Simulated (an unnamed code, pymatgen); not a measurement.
## Simulating diffraction from TiZn6Cd

Aim: the powder lines of TiZn6Cd, from the structure by a short script. A made-up structure: cell and coordinates come from a PBEsol relaxation of a made-up starting structure.

Library: pymatgen 2026.9.24; kinematic powder X-ray diffraction, neutral independent atoms without anomalous dispersion, Lorentz-polarisation factor of an unpolarised beam without monochromator.

## Run 1: Ag Kα (mean) X-rays, λ = 0.560885 Å

File run.py:

```python
from pymatgen.analysis.diffraction.xrd import XRDCalculator
from pymatgen.core import Lattice, Structure

s = Structure.from_spacegroup(
    "P4/mmm", Lattice.tetragonal(5.54031, 3.92662),
    ["Cd", "Zn", "Zn", "Ti"],
    [[0, 0, 0.5],
     [0.73831, 0.73831, 0],
     [0, 0.5, 0.5],
     [0.5, 0.5, 0.5]], tol=1e-3)
print(s.composition.formula, "|", len(s), "sites | density %.3f g/cm^3" % s.density)
calc = XRDCalculator(wavelength="AgKa")
pat = calc.get_pattern(s, two_theta_range=(1, 25))
print("two_theta,d_spacing,intensity,reflections")
for tt, d, i, hkls in zip(pat.x, pat.d_hkls, pat.y, pat.hkls):
    if i < 1:
        continue
    print(f"{tt:.3f},{d:.4f},{i:.2f}," + " ".join("(" + " ".join(map(str, h["hkl"])) + ")x%d" % h["multiplicity"] for h in hkls))
```

```console
$ python run.py
```

```text
Ti1 Zn6 Cd1 | 8 sites | density 7.615 g/cm^3
two_theta,d_spacing,intensity,reflections
5.803,5.5403,2.43,(1 0 0)x4
10.044,3.2036,5.46,(1 0 1)x8
12.998,2.4777,2.88,(2 1 0)x8
14.234,2.2636,100.00,(2 0 1)x8
15.383,2.0954,1.05,(2 1 1)x16
16.425,1.9633,16.90,(0 0 2)x2
16.463,1.9588,32.89,(2 2 0)x4
17.469,1.8468,1.40,(3 0 0)x4
21.002,1.5388,1.52,(2 1 2)x16
22.605,1.4309,2.55,(3 2 1)x16
23.336,1.3867,22.44,(2 2 2)x8
23.363,1.3851,10.94,(4 0 0)x4
24.067,1.3452,1.06,(3 0 2)x8
```

Time and hardware: 1.4 s on 4 threads of Arm Neoverse V1 (shared host), peak memory 0.16 GiB.

13 lines are printed; the strongest is 201 at 14.23° (d = 2.264 Å).

## Run 2

File sample.cif:

```cif
data_sample
_cell_length_a 5.54031
_cell_length_b 5.54031
_cell_length_c 3.92662
_cell_angle_alpha 90.0000
_cell_angle_beta 90.0000
_cell_angle_gamma 90.0000
_space_group_name_H-M_alt 'P4/mmm'
_space_group_IT_number 123
loop_
_space_group_symop_operation_xyz
  'x,y,z'
  '-x,-y,-z'
  '-y,x,z'
  'y,-x,-z'
  '-x,-y,z'
  'x,y,-z'
  'y,-x,z'
  '-y,x,-z'
  'x,-y,-z'
  '-x,y,z'
  '-y,-x,-z'
  'y,x,z'
  '-x,y,-z'
  'x,-y,z'
  'y,x,-z'
  '-y,-x,z'
loop_
_atom_site_label
_atom_site_type_symbol
_atom_site_fract_x
_atom_site_fract_y
_atom_site_fract_z
_atom_site_occupancy
  Cd1 Cd 0.000000 0.000000 0.500000 1
  Zn1 Zn 0.73831 0.73831 0.000000 1
  Zn2 Zn 0.000000 0.500000 0.500000 1
  Ti1 Ti 0.500000 0.500000 0.500000 1
```

Contents of run.py:

```python
from pymatgen.analysis.diffraction.xrd import XRDCalculator
from pymatgen.io.cif import CifParser

s = CifParser("sample.cif", occupancy_tolerance=1.01).parse_structures(primitive=False)[0]
print(s.composition.formula, "|", len(s), "sites | density %.3f g/cm^3" % s.density)
calc = XRDCalculator(wavelength=0.5)
pat = calc.get_pattern(s, two_theta_range=(0, 1.57))
print("two_theta,d_spacing,intensity,reflections")
for tt, d, i, hkls in zip(pat.x, pat.d_hkls, pat.y, pat.hkls):
    if i < 2:
        continue
    print(f"{tt:.3f},{d:.4f},{i:.2f}," + " ".join("(" + " ".join(map(str, h["hkl"])) + ")x%d" % h["multiplicity"] for h in hkls))
```

```console
$ python run.py
```

```text
Ti1 Zn6 Cd1 | 8 sites | density 7.615 g/cm^3
ValueError: max() iterable argument is empty
```

It took 1.4 s on 4 threads of Arm Neoverse V1 (shared host), peak memory 0.16 GiB.

What went wrong?

The fault: two-theta range typed in radians. The range is in degrees of 2θ, so 0 to 1.57 holds next to nothing. This output isn't the pattern of the compound under the conditions meant.

**Reading.** The cell of run 1 is tetragonal, P4/mmm. In the true structure no condition holds for general hkl: the lattice is primitive. The space group sets no further condition on zones or rows. Absences alone leave P4, P-4, P4/m, P422, P4mm, P-42m, P-4m2 and P4/mmm; intensities must choose among them. The listed lines don't settle it: they also obey conditions that the true group lacks (for one, hhl: l=2n), since the lines that break them are weak, overlapped or out of range. Groups such as P4_2mc, P-42c, P4_2/mmc, P4_2, P4_2/m and P4_222, each with conditions of its own, can't be excluded from this list.

[Logs are printed without paths, hosts, clocks, repeated set-up lines and the standing remarks that a program may print on its own settings, such as how far it seeks lower states.]

[A formula made up here can match a known compound.]
